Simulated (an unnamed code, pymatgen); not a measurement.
# CdSi₂GeRu: diffraction from a script

Aim: the powder lines of CdSi2GeRu, from the structure by a short script. The structure is made up (other elements in a known structure type) and was relaxed with DFT (PBEsol) in that symmetry; it need not be stable.

Library: pymatgen 2026.9.24; kinematic powder X-ray diffraction, neutral independent atoms without anomalous dispersion, Lorentz-polarisation factor of an unpolarised beam without monochromator.

## Run 1: Cu Kα (mean) X-rays, λ = 1.54184 Å

sample.cif:

```cif
data_sample
_cell_length_a 3.80416
_cell_length_b 3.80416
_cell_length_c 11.37392
_cell_angle_alpha 90.0000
_cell_angle_beta 90.0000
_cell_angle_gamma 90.0000
_space_group_name_H-M_alt 'I4mm'
_space_group_IT_number 107
loop_
_space_group_symop_operation_xyz
  'x,y,z'
  '-y,x,z'
  '-x,-y,z'
  'y,-x,z'
  '-x,y,z'
  'y,x,z'
  'x,-y,z'
  '-y,-x,z'
  'x+1/2,y+1/2,z+1/2'
  '-y+1/2,x+1/2,z+1/2'
  '-x+1/2,-y+1/2,z+1/2'
  'y+1/2,-x+1/2,z+1/2'
  '-x+1/2,y+1/2,z+1/2'
  'y+1/2,x+1/2,z+1/2'
  'x+1/2,-y+1/2,z+1/2'
  '-y+1/2,-x+1/2,z+1/2'
loop_
_atom_site_label
_atom_site_type_symbol
_atom_site_fract_x
_atom_site_fract_y
_atom_site_fract_z
_atom_site_occupancy
  Cd1 Cd 0.000000 0.000000 0.04060 1
  Ru1 Ru 0.500000 0.500000 0.12536 1
  Ge1 Ge 0.000000 0.000000 0.40166 1
  Si1 Si 0.000000 0.500000 0.25149 1
```

run.py:

```python
from pymatgen.analysis.diffraction.xrd import XRDCalculator
from pymatgen.core import Structure

s = Structure.from_file("sample.cif")
print(s.composition.formula, "|", len(s), "sites | density %.3f g/cm^3" % s.density)
calc = XRDCalculator(wavelength="CuKa")
pat = calc.get_pattern(s, two_theta_range=(0, 75))
print("2theta      d       I   hkl x multiplicity")
for tt, d, i, hkls in zip(pat.x, pat.d_hkls, pat.y, pat.hkls):
    if i >= 1:
        print("%7.3f %7.4f %7.2f  " % (tt, d, i) + " ".join("(" + " ".join(map(str, h["hkl"])) + ")x%d" % h["multiplicity"] for h in hkls))
```

```console
$ python run.py
```

```text
Cd2 Si4 Ge2 Ru2 | 10 sites | density 6.906 g/cm^3
2theta      d       I   hkl x multiplicity
 15.582  5.6870   49.07  (0 0 2)x2
 24.677  3.6077    3.22  (1 0 1)x8
 31.462  2.8435    3.65  (0 0 4)x2
 33.308  2.6899   74.03  (1 1 0)x4
 33.366  2.6854  100.00  (1 0 3)x8
 36.968  2.4316   81.56  (1 1 2)x8
 46.471  1.9541   28.27  (1 1 4)x8
 46.515  1.9524   69.53  (1 0 5)x8
 47.820  1.9021   57.60  (2 0 0)x4
 47.993  1.8957    3.58  (0 0 6)x2
 50.602  1.8039    9.61  (2 0 2)x8
 58.369  1.5810    2.46  (2 0 4)x8
 59.560  1.5522   35.93  (2 1 3)x16
 59.672  1.5495    1.38  (1 1 6)x8
 62.118  1.4943    7.40  (1 0 7)x8
 65.672  1.4217    4.32  (0 0 8)x2
 68.923  1.3624   41.33  (2 1 5)x16
 69.945  1.3450   17.92  (2 2 0)x4
 70.081  1.3427    4.51  (2 0 6)x8
 72.172  1.3089    3.14  (2 2 2)x8
```

It took 1.2 s on 4 threads of Arm Neoverse V1, on a shared host, peak memory 0.21 GiB.

20 lines are printed; the strongest is 103 at 33.37° (d = 2.685 Å).

**Reading.** The cell of run 1 is tetragonal, I4mm. All indices obey h+k+l=2n, so the lattice is body-centred (I). The space group sets no further condition on zones or rows. Absences alone leave I4, I-4, I4/m, I422, I4mm, I-4m2, I-42m and I4/mmm; intensities must choose among them.

[Logs are printed without paths, hosts, clocks, repeated set-up lines and the standing remarks that a program may print on its own settings, such as how far it seeks lower states.]

[A formula made up here can match a known compound.]
